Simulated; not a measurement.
# SrSiAg in the AlB2 type: Migdal–Eliashberg transition temperature, part 2 of 2

Wanted: λ, ω_log and Tc of SrSiAg in the AlB2 type. The cell shown first is a relaxed one, from steps not shown here.

DFT PBE, scalar-relativistic, plane waves, PAW; PAW set soft_1.

So far, coupling constant λ: step 2 (electron–phonon run: q 3×3×2, k 6×6×6, scattering 8×8×8) 0.567.

The structure was built from a prototype and need not be the compound's stable phase.

## (3) Electron–phonon run: scattering mesh 12×12×12

The next rung changes the scattering mesh, which samples the Fermi surface.

Contents of input.yaml:

```yaml
crystal:
  lattice:
    - [4.4378312586, 2.7366e-06, 0.0]
    - [-2.2189179992, 3.8432732394, 0.0]
    - [0.0, 0.0, 4.4447294157]
  atoms:
    - { symbol: Sr, position: [0.0, 0.0, 0.0] }
    - { symbol: Si, position: [0.3333333333, 0.6666666667, 0.5] }
    - { symbol: Ag, position: [0.6666666667, 0.3333333333, 0.5] }
kpoints:
  mp_grid: { grid: [6, 6, 6] }
hamiltonian:
  xc: pbe
  pseudopotentials: { kind: paw, paw: { folder: soft_1 } }
scf:
  occupations: { method: methfessel_paxton, width: 0.2 }
output:
  eigenvalues: true
phonons:
  method: dfpt
  qmesh: [3, 3, 2]
  temperatures: { t_max: 1000, t_step: 50 }
  qpath:
    path:
      - [[0.0, 0.0, 0.0], [0.5, 0.0, 0.0], [0.33333333, 0.33333333, 0.0], [0.0, 0.0, 0.0], [0.0, 0.0, 0.5], [0.5, 0.0, 0.5], [0.33333333, 0.33333333, 0.5], [0.0, 0.0, 0.5]]
      - [[0.5, 0.0, 0.5], [0.5, 0.0, 0.0]]
      - [[0.33333333, 0.33333333, 0.5], [0.33333333, 0.33333333, 0.0]]
    npoints: 10
  electrical_resistivity:
    mesh: [12, 12, 12]
    temperatures: [20.0, 50.0, 77.0, 100.0, 150.0, 200.0, 300.0, 400.0, 600.0, 800.0]
  superconductivity: { mesh: [12, 12, 12] }
```

Started as:

```console
$ dft run input.yaml --threads 4 --pin off --max-ram 12288MiB --backend cpu --events-out ev --progress --plain --runs-dir out
```

Numbers of over 12 decimals in the logs are rounded to 6 here.

Output:

```text
[...]
Crystal: 3 atoms, lattice volume = 75.808 Å³
Basis set: ecut = 420 eV, 1509 PW (Γ), exchange–correlation on 60×60×60 points (8 copies of the dense FFT grid, shifted against one another)
Bands: 21, of which v1, the nominal top of the filled ones, is band 17 counted from 1 (16 counted from 0)
Symmetry: 12 space group operations
k-points: 28 of 216 (time reversal used)
[...]
SCF iter   1: F=—  HF=-11775.775440 eV  |F-HF|=—  |Δ(HF+E_count)|=         —  Δρ=1.51e-1  dr2=2.64e1  ethr=3.10e-3  ⟨swp⟩=7.6  Hψ=3555  notcnv=0
[...]
SCF iter  13: F=-11771.649291 eV  HF=-11771.649291 eV  |F-HF|=1.82e-12  |Δ(HF+E_count)|=  7.28e-12  S|Δr|=    0.00e0  Δρ=4.94e-8  dr2=2.70e-12  ethr=1.00e-12  ⟨swp⟩=7.1  Hψ=3159  notcnv=0
[...]
SCF 1 converged in 13 iterations: F = -11771.649291 eV  dr2 = 2.70e-12
[...]
NSCF: frozen V_eff on 28 k-points
[...]
SCF iter   1: F=—  HF=-11775.775440 eV  |F-HF|=—  |Δ(HF+E_count)|=         —  Δρ=1.51e-1  dr2=2.64e1  ethr=3.10e-3  ⟨swp⟩=7.6  Hψ=3555  notcnv=0
[...]
SCF iter  13: F=-11771.649291 eV  HF=-11771.649291 eV  |F-HF|=0.00e0  |Δ(HF+E_count)|=  7.28e-12  S|Δr|=    0.00e0  Δρ=4.86e-8  dr2=2.66e-12  ethr=1.00e-12  ⟨swp⟩=2.0  Hψ=1547  notcnv=0
SCF 2 converged in 13 iterations: F = -11771.649291 eV  dr2 = 2.66e-12
[...]
SCF converged after 13 iterations
[...]
Free energy (F): -11771.649291 eV
[...]
Internal energy: -11771.645258 eV  (E = F + TS)
E sigma→0 (E₀):  -11771.648283 eV
Entropy (-TS):   -0.004034 eV (-1.345 meV/atom)
Fermi energy:    9.034973 eV
[...]
--- Band table (eV; the first three rows and the last of 28) ---
  k-point 0: bands = [... 13 lower, 4.4346, 9.0971, 9.8574, 9.8574, 10.6577, 11.0516, 13.8294, 13.8294]
  k-point 1: bands = [... 13 lower, 4.4213, 8.0027, 10.0426, 10.0426, 11.1477, 11.7727, 12.7338, 12.7338]
  k-point 2: bands = [... 13 lower, 4.5937, 6.6060, 10.5322, 10.5322, 11.8458, 12.1079, 12.1079, 12.8111]
  k-point 27: bands = [... 13 lower, 5.1980, 5.8996, 7.5483, 8.2873, 9.7166, 13.1436, 14.2369, 14.9148]
[...]
ASR residual: 5.810e-5 → 0.000e0 eV/Å²; symmetrization residual: 2.110e-7 eV/Å²
  ASR residual per site (eV/Å²): 5.81e-5 5.53e-5 1.55e-5
  Γ frequencies (cm⁻¹): 0.00 0.00 0.00 106.92 106.92 114.17 165.58 243.91 243.91
--- Phonons (arbitrary-q DFPT): 6 irreducible q on the 3×3×2 mesh ---
[...]
interpolated dispersion: 93 rows × 9 modes
[...]
--- Electrical resistivity: potentials and phonons of a 3×3×2 supercell ---
[...]
at the Fermi level of each mesh (of a tensor a third of its trace):
[...]
12×12×12                     1.0818              4.4497    0.6124    0.7415          11.011
          6×6×6                     1.2700              4.0303    0.6104    0.8076          11.453
          3×3×3                     1.2848              2.6785    0.3999    0.5365          15.055
  resistivity on the deck's mesh, µΩ·cm:
[...]
20.00     2.4128e-1              no     9.5422e-2     9.5423e-2     5.3301e-1       4.7871e-1         2.5065e-1
     50.00      3.5333e0              no      1.6400e0      1.6400e0      7.3199e0        4.2209e0          3.0056e0
     77.00      7.8606e0              no      4.0027e0      4.0027e0      1.5577e1        8.6760e0          6.6348e0
    100.00      1.1627e1              no      6.2145e0      6.2145e0      2.2452e1        1.2510e1          9.8262e0
    150.00      1.9452e1              no      1.0995e1      1.0995e1      3.6366e1        2.0501e1          1.6476e1
    200.00      2.6758e1              no      1.5512e1      1.5512e1      4.9250e1        2.8049e1          2.2673e1
    300.00      4.0503e1              no      2.4018e1      2.4018e1      7.3475e1        4.2352e1          3.4319e1
    400.00      5.3670e1              no      3.2169e1      3.2169e1      9.6671e1        5.6101e1          4.5487e1
    600.00      7.9226e1              no      4.8034e1      4.8034e1      1.4161e2        8.2859e1          6.7266e1
    800.00      1.0416e2              no      6.3638e1      6.3638e1      1.8521e2        1.0914e2          8.8720e1
[...]
not converged in the mesh (λ_tr; the resistivity at 20 K by 10.18 %; the resistivity at 50 K by 30.59 %; the resistivity at 77 K by 33.03 %; the resistivity at 100 K by 32.81 %; the resistivity at 150 K by 30.84 %; the resistivity at 200 K by 28.75 %; the resistivity at 300 K by 25.78 %; the resistivity at 400 K by 24.05 %; the resistivity at 600 K by 22.48 %; the resistivity at 800 K by 22.03 %): between neighbour [...]
  vibrations of 18 cells: unjudged by the run; compare a larger repeat
[...]
--- Superconductivity: potentials and phonons of a 3×3×2 supercell ---
           mesh         λ    ħω_log (meV)  μ* declared at (meV)
       12×12×12    0.6124          11.011               15.123
          6×6×6    0.6104          11.453               15.171
          3×3×3    0.3999          15.055               18.680
  λ by the species' shares of the modes' patterns: Sr 0.2075, Si 0.2085, Ag 0.1964
[...]
0.08      3.773         3.912         3.531         3.426         4.412         4.430          4.404
      0.10      3.107         3.210         2.813         2.733         3.710         3.734          3.716
      0.12      2.497         2.573         2.190         2.123         3.093         3.115          3.104
      0.13      2.216         2.280         1.913         1.851         2.816         2.834          2.827
      0.14      1.951         2.005         1.660         1.599         2.558         2.572          2.569
      0.16      1.472         1.509         1.219         1.159         2.101         2.104          2.108
      0.20      0.729         0.745         0.586         0.526         1.398         1.380          1.394
[...]
not converged in the mesh (the transition temperature): between neighbouring meshes, the two finest first, λ moves by 0.34 % and 34.48 % and the anisotropic transition temperature over the full bandwidth at μ* = 0.13 by 19.07 % and 84.29 %; converged means that the two finest part by at most 2.00 % and 5.00 %
  vibrations of 18 cells: unjudged by the run; compare a larger repeat
[...]
```

Wall time 9.6 min (4 threads of Arm Neoverse V1, shared host); peak memory 4.4 GiB; 38 min of CPU time.

Numbers from this step:

- resistivity at 300 K: 40.5 μΩ cm, mean of the axes
- coupling constant λ: 0.6124
- density of states at the Fermi level: 1.082 states/eV a spin and cell
- log mean phonon energy ħω_log: 11.01 meV
- transport coupling constant λ_tr: 0.5439, 0.5439, 1.137 (xx, yy, zz)
- Drude plasma energy: 4.672, 4.672, 3.967 eV (xx, yy, zz)
- resistivity times mean free path: 16.31, 16.31, 14.43 × 10⁻¹⁶ Ω m² (xx, yy, zz)
- second-moment phonon energy ħω₂: 15.12 meV

Transition temperatures:

```csv
μ*,McMillan Tc (K),Allen–Dynes Tc (K),isotropic Fermi-surface Tc (K),isotropic full bandwidth Tc (K),anisotropic Fermi-surface Tc (K),anisotropic full bandwidth Tc (K),anisotropic narrow window Tc (K)
0.08,3.77,3.91,3.53,3.43,4.41,4.43,4.4
0.1,3.11,3.21,2.81,2.73,3.71,3.73,3.72
0.12,2.5,2.57,2.19,2.12,3.09,3.11,3.1
0.13,2.22,2.28,1.91,1.85,2.82,2.83,2.83
0.14,1.95,2,1.66,1.6,2.56,2.57,2.57
0.16,1.47,1.51,1.22,1.16,2.1,2.1,2.11
0.2,0.729,0.745,0.586,0.526,1.4,1.38,1.39
```

For the coupling constant λ, step 2 gave 0.567; this run, with scattering mesh 12×12×12, gives 0.612 (+8 %).

## (4) Electron–phonon run: q 3×3×2, k 9×9×6, scattering 12×12×12

The next rung changes the k mesh of the density and its response.

input.yaml, as its differences from that of step 3:

```diff
@@ -10,3 +10,3 @@
 kpoints:
-  mp_grid: { grid: [6, 6, 6] }
+  mp_grid: { grid: [9, 9, 6] }
 hamiltonian:
```

The mesh is denser.

Output:

```text
[...]
Crystal: 3 atoms, lattice volume = 75.808 Å³
Basis set: ecut = 420 eV, 1509 PW (Γ), exchange–correlation on 60×60×60 points (8 copies of the dense FFT grid, shifted against one another)
Bands: 21, of which v1, the nominal top of the filled ones, is band 17 counted from 1 (16 counted from 0)
Symmetry: 12 space group operations
k-points: 48 of 486 (time reversal used)
[...]
SCF iter   1: F=—  HF=-11775.797478 eV  |F-HF|=—  |Δ(HF+E_count)|=         —  Δρ=1.51e-1  dr2=2.63e1  ethr=3.10e-3  ⟨swp⟩=7.5  Hψ=6095  notcnv=0
[...]
SCF iter  13: F=-11771.657295 eV  HF=-11771.657295 eV  |F-HF|=3.64e-12  |Δ(HF+E_count)|=    0.00e0  S|Δr|=    0.00e0  Δρ=5.05e-8  dr2=3.52e-12  ethr=1.00e-12  ⟨swp⟩=8.0  Hψ=5199  notcnv=0
[...]
SCF 1 converged in 13 iterations: F = -11771.657295 eV  dr2 = 3.52e-12
[...]
SCF iter   1: F=—  HF=-11775.797478 eV  |F-HF|=—  |Δ(HF+E_count)|=         —  Δρ=1.51e-1  dr2=2.63e1  ethr=3.10e-3  ⟨swp⟩=7.5  Hψ=6095  notcnv=0
[...]
SCF iter  13: F=-11771.657295 eV  HF=-11771.657295 eV  |F-HF|=1.82e-12  |Δ(HF+E_count)|=    0.00e0  S|Δr|=    0.00e0  Δρ=5.04e-8  dr2=3.51e-12  ethr=1.00e-12  ⟨swp⟩=3.0  Hψ=2244  notcnv=0
SCF 2 converged in 13 iterations: F = -11771.657295 eV  dr2 = 3.51e-12
[...]
SCF converged after 13 iterations
[...]
Free energy (F): -11771.657295 eV
[...]
Internal energy: -11771.659270 eV  (E = F + TS)
E sigma→0 (E₀):  -11771.657789 eV
Entropy (-TS):   0.001976 eV (0.659 meV/atom)
Fermi energy:    9.121937 eV
[...]
--- Band table (eV; the first three rows and the last of 48) ---
  k-point 0: bands = [... 13 lower, 4.3992, 9.1138, 9.8494, 9.8494, 10.6653, 11.0489, 13.8194, 13.8194]
  k-point 1: bands = [... 13 lower, 4.3861, 8.0189, 10.0335, 10.0335, 11.1442, 11.7791, 12.7248, 12.7248]
  k-point 2: bands = [... 13 lower, 4.5707, 6.6229, 10.5189, 10.5189, 11.8405, 12.0982, 12.0982, 12.8181]
  k-point 47: bands = [... 13 lower, 5.1555, 5.8815, 7.5264, 8.3150, 9.7231, 13.1545, 14.2346, 14.8986]
[...]
ASR residual: 4.548e-5 → 0.000e0 eV/Å²; symmetrization residual: 1.649e-7 eV/Å²
  ASR residual per site (eV/Å²): 4.55e-5 4.52e-5 1.66e-5
  Γ frequencies (cm⁻¹): 0.00 0.00 0.00 107.10 107.10 114.37 160.34 252.20 252.20
--- Phonons (arbitrary-q DFPT): 6 irreducible q on the 3×3×2 mesh ---
[...]
interpolated dispersion: 93 rows × 9 modes
[...]
--- Electrical resistivity: potentials and phonons of a 3×3×2 supercell ---
[...]
at the Fermi level of each mesh (of a tensor a third of its trace):
[...]
12×12×12                     1.2151              4.4537    0.6202    0.8085          10.993
          6×6×6                     1.2128              3.9722    0.5770    0.7807          11.385
          3×3×3                     1.2519              2.6563    0.4137    0.5444          14.583
  resistivity on the deck's mesh, µΩ·cm:
[...]
20.00     2.5687e-1              no     1.2032e-1     1.2032e-1     5.2997e-1       5.3445e-1         2.8130e-1
     50.00      3.5894e0              no      1.7588e0      1.7588e0      7.2506e0        4.3624e0          3.1517e0
     77.00      7.8912e0              no      4.1786e0      4.1786e0      1.5316e1        8.7610e0          6.8535e0
    100.00      1.1596e1              no      6.4310e0      6.4310e0      2.1927e1        1.2513e1          1.0070e1
    150.00      1.9257e1              no      1.1283e1      1.1283e1      3.5205e1        2.0339e1          1.6740e1
    200.00      2.6445e1              no      1.5880e1      1.5879e1      4.7577e1        2.7776e1          2.2998e1
    300.00      4.0102e1              no      2.4601e1      2.4601e1      7.1105e1        4.1984e1          3.4898e1
    400.00      5.3299e1              no      3.3018e1      3.3018e1      9.3863e1        5.5739e1          4.6424e1
    600.00      7.9086e1              no      4.9459e1      4.9459e1      1.3834e2        8.2674e1          6.9038e1
    800.00      1.0443e2              no      6.5701e1      6.5701e1      1.8190e2        1.0927e2          9.1437e1
[...]
vibrations of 18 cells: unjudged by the run; compare a larger repeat
[...]
--- Superconductivity: potentials and phonons of a 3×3×2 supercell ---
           mesh         λ    ħω_log (meV)  μ* declared at (meV)
       12×12×12    0.6202          10.993               14.861
          6×6×6    0.5770          11.385               14.959
          3×3×3    0.4137          14.583               18.241
  λ by the species' shares of the modes' patterns: Sr 0.2093, Si 0.2092, Ag 0.2017
[...]
0.08      3.892         4.038         3.666         4.021         4.754         5.311          5.257
      0.10      3.218         3.327         2.937         3.288         4.026         4.559          4.514
      0.12      2.600         2.680         2.301         2.605         3.378         3.858          3.825
      0.13      2.314         2.382         2.017         2.287         3.084         3.530          3.503
      0.14      2.043         2.101         1.756         1.987         2.809         3.217          3.197
      0.16      1.553         1.593         1.301         1.448         2.316         2.640          2.634
      0.20      0.785         0.803         0.638         0.647         1.540         1.701          1.719
[...]
vibrations of 18 cells: unjudged by the run; compare a larger repeat
[...]
```

Elapsed: 17 min, on 4 threads; peak memory 5.4 GiB; 67 min of CPU time.

This step gave:

| Property | Result |
| --- | --- |
| zero point energy | 0.07534 eV/cell |
| highest frequency, solved or plainly interpolated | 283 cm⁻¹ |
| Debye temperature (second moment) | 283 K |
| resistivity at 300 K | 40.1 μΩ cm, mean of the axes |
| coupling constant λ | 0.6202 |
| density of states at the Fermi level | 1.215 states/eV a spin and cell |
| log mean phonon energy ħω_log | 10.99 meV |
| transport coupling constant λ_tr | 0.6083, 0.6083, 1.209 (xx, yy, zz) |
| Drude plasma energy | 4.66, 4.66, 4.008 eV (xx, yy, zz) |
| resistivity times mean free path | 16.58, 16.58, 14.28 × 10⁻¹⁶ Ω m² (xx, yy, zz) |
| second-moment phonon energy ħω₂ | 14.86 meV |

Transition temperatures:

```csv
μ*,McMillan Tc (K),Allen–Dynes Tc (K),isotropic Fermi-surface Tc (K),isotropic full bandwidth Tc (K),anisotropic Fermi-surface Tc (K),anisotropic full bandwidth Tc (K),anisotropic narrow window Tc (K)
0.08,3.89,4.04,3.67,4.02,4.75,5.31,5.26
0.1,3.22,3.33,2.94,3.29,4.03,4.56,4.51
0.12,2.6,2.68,2.3,2.61,3.38,3.86,3.82
0.13,2.31,2.38,2.02,2.29,3.08,3.53,3.5
0.14,2.04,2.1,1.76,1.99,2.81,3.22,3.2
0.16,1.55,1.59,1.3,1.45,2.32,2.64,2.63
0.2,0.785,0.803,0.638,0.647,1.54,1.7,1.72
```

The Eliashberg function α²F has structure finer than the step of the table below, so its rows give means over 1 meV, whole bins alone (the curve runs from 0.137 to 34.9 meV). Peaks (meV: height): α²F 7.8: 0.288, 12.7: 0.349, 14.9: 0.427, 16.6: 0.729, 30.5: 1.40; α²F tr 7.8: 0.383, 12.7: 0.421, 14.9: 0.379, 16.6: 1.18, 30.5: 1.86.

Table of Eliashberg function α²F by phonon energy; means over each step:

```csv
phonon energy (meV),α²F,α²F tr
1,4.6e-4,3.5e-4
2,0.00781,0.00668
3,0.0198,0.0205
4,0.0332,0.0382
5,0.0611,0.0762
6,0.105,0.133
7,0.168,0.217
8,0.259,0.306
9,0.169,0.153
10,0.105,0.130
11,0.147,0.217
12,0.264,0.327
13,0.212,0.267
14,0.165,0.203
15,0.268,0.256
16,0.196,0.321
17,0.530,0.867
18,0.284,0.478
19,0.0924,0.160
20,0.0106,0.0170
21,0,0
22,0,0
23,0,0
24,0,0
25,0,0
26,0,0
27,0,0
28,0,0
29,0,0
30,0.340,0.470
31,0.469,0.579
32,0.0615,0.113
33,0.0428,0.0974
34,0.0167,0.0375
```

The Eliashberg function α²F has structure finer than the step of the table below, so its rows give means over 1 meV, whole bins alone (the curve runs from 0.137 to 34.9 meV). Peaks (meV: height): α²F 12.7: 0.349, 14.9: 0.427, 16.6: 0.729, 30.5: 1.40; Sr 7.8: 0.109, 11.9: 0.189, 12.7: 0.214, 16.6: 0.206; Si 16.8: 0.481, 30.5: 1.32; Ag 7.8: 0.131, 12.5: 0.124, 13.8: 0.129, 14.9: 0.277.

Table of Eliashberg function α²F by phonon energy; means over each step:

```csv
phonon energy (meV),α²F,Sr,Si,Ag
1,4.6e-4,1.9e-4,6.7e-5,2.1e-4
2,0.00781,0.00307,0.00107,0.00369
3,0.0198,0.00780,0.00278,0.00921
4,0.0332,0.0132,0.00490,0.0152
5,0.0611,0.0243,0.00971,0.0271
6,0.105,0.0414,0.0181,0.0451
7,0.168,0.0655,0.0304,0.0720
8,0.259,0.100,0.0448,0.114
9,0.169,0.0717,0.0256,0.0720
10,0.105,0.0408,0.00717,0.0566
11,0.147,0.0835,0.00906,0.0541
12,0.264,0.160,0.0152,0.0884
13,0.212,0.125,0.00978,0.0774
14,0.165,0.0557,0.0170,0.0920
15,0.268,0.0501,0.0439,0.174
16,0.196,0.0620,0.116,0.0182
17,0.530,0.115,0.394,0.0208
18,0.284,0.0403,0.238,0.00521
19,0.0924,0.00861,0.0817,0.00209
20,0.0106,0.00119,0.00913,3.1e-4
21,0,0,0,0
22,0,0,0,0
23,0,0,0,0
24,0,0,0,0
25,0,0,0,0
26,0,0,0,0
27,0,0,0,0
28,0,0,0,0
29,0,0,0,0
30,0.340,0.00406,0.323,0.0138
31,0.469,0.00567,0.435,0.0280
32,0.0615,5.8e-4,0.0535,0.00737
33,0.0428,4.5e-4,0.0379,0.00434
34,0.0167,1.7e-4,0.0150,0.00147
```

Anisotropic full-bandwidth solution, weighted at the Fermi level. Gaps:

```csv
mu*,T (K),mean gap (meV),5 % (meV),95 % (meV),mean Z
0.1,1.14,0.61,0.345,0.918,1.56
0.1,2.28,0.573,0.315,0.864,1.56
0.1,3.42,0.458,0.241,0.69,1.56
0.1,4.1,0.309,0.158,0.461,1.57
0.13,0.882,0.443,0.211,0.697,1.56
0.13,1.76,0.415,0.187,0.653,1.56
0.13,2.65,0.33,0.141,0.518,1.57
0.13,3.18,0.222,0.0917,0.348,1.57
0.16,0.66,0.308,0.108,0.508,1.57
0.16,1.32,0.287,0.0917,0.474,1.57
0.16,1.98,0.228,0.067,0.377,1.57
0.16,2.38,0.154,0.0432,0.254,1.57
```

Table of dTc/da2F by phonon energy:

```csv
phonon energy (meV),dTc/da2F (K/meV)
2,5.62
4,4.65
6,3.78
8,3.15
10,2.69
12,2.34
14,2.06
16,1.83
18,1.65
20,1.49
22,1.35
24,1.25
26,1.15
28,1.06
30,0.986
32,0.919
34,0.861
```

The share of the Fermi-level states by lambda of a state:

```csv
lambda of a state,share of the Fermi-level states
0.360,0.174
0.402,0.0135
0.444,0.252
0.486,0.0486
0.528,0.0631
0.570,0.0235
0.612,0.0086
0.654,0.0224
0.696,0.0013
0.738,0.0031
0.780,0.0138
0.822,0.164
0.864,0.0313
0.906,0.053
0.948,0.0742
0.990,0.0436
1.030,0.0027
1.070,0
1.120,0
1.160,0.002
1.200,0.0053
1.240,0
1.280,0
1.330,6.0e-4
```

Against step 3 (now k-mesh 9×9×6), the coupling constant λ goes from 0.612 to 0.620, the free energy moves by -2.7 meV an atom and the second-moment phonon energy ħω₂ goes from 15.1 meV to 14.9 meV.

## (5) Summary of results

* meshes: q 3×3×2, k 9×9×6, scattering 12×12×12
* coupling constant λ: 0.620
* log mean phonon energy ħω_log: 11.0 meV
* Allen–Dynes Tc at μ* = 0.1: 3.33 K
* Allen–Dynes Tc at μ* = 0.13: 2.38 K
* anisotropic Eliashberg Tc at μ* = 0.1: 4.56 K
* anisotropic Eliashberg Tc at μ* = 0.13: 3.53 K

**Reading.** In the last run (PBE, q 3×3×2, k 9×9×6, scattering 12×12×12), with λ = 0.62 and ħω_log = 11.0 meV, Tc at μ* = 0.13 is 2.3 K by McMillan's formula, 2.4 K by Allen and Dynes's and 3.5 K by the anisotropic Eliashberg equations. Raising μ* from 0.10 to 0.16 lowers the Allen–Dynes value from 3.3 to 1.6 K. The mean gap at a quarter of Tc gives 2Δ/k_B Tc = 2.91, against 3.53 in weak-coupling theory. The gap spreads from 0.21 to 0.70 meV over nine tenths of the Fermi surface. By the run's own test λ is not converged in the fine mesh: it moves by 7 % between the two finest, and by up to 31 % in the other runs. The run's transport test calls it not converged in the mesh; ρ(300 K) moves by 26 % in the component that moves most. Over the runs, λ takes the values 0.567, 0.612 and 0.620, in the order shown. The structure is a hand-built model. The compound is a prototype filled by a generator; whether it can be made, and whether it orders so, was not tested. μ* is a typed number, phonons are harmonic, and spin fluctuations are left out; at μ* = 0.13 McMillan's formula turns 1 % in λ into about 3.5 % in Tc.

[Logs are printed without paths, hosts, clocks, repeated set-up lines and the standing remarks that a program may print on its own settings, such as how far it seeks lower states.]

[Hosts, paths, dates, database ids (printed as entryN), source tags and the programs' standing remarks are cut or masked in the printed files.]
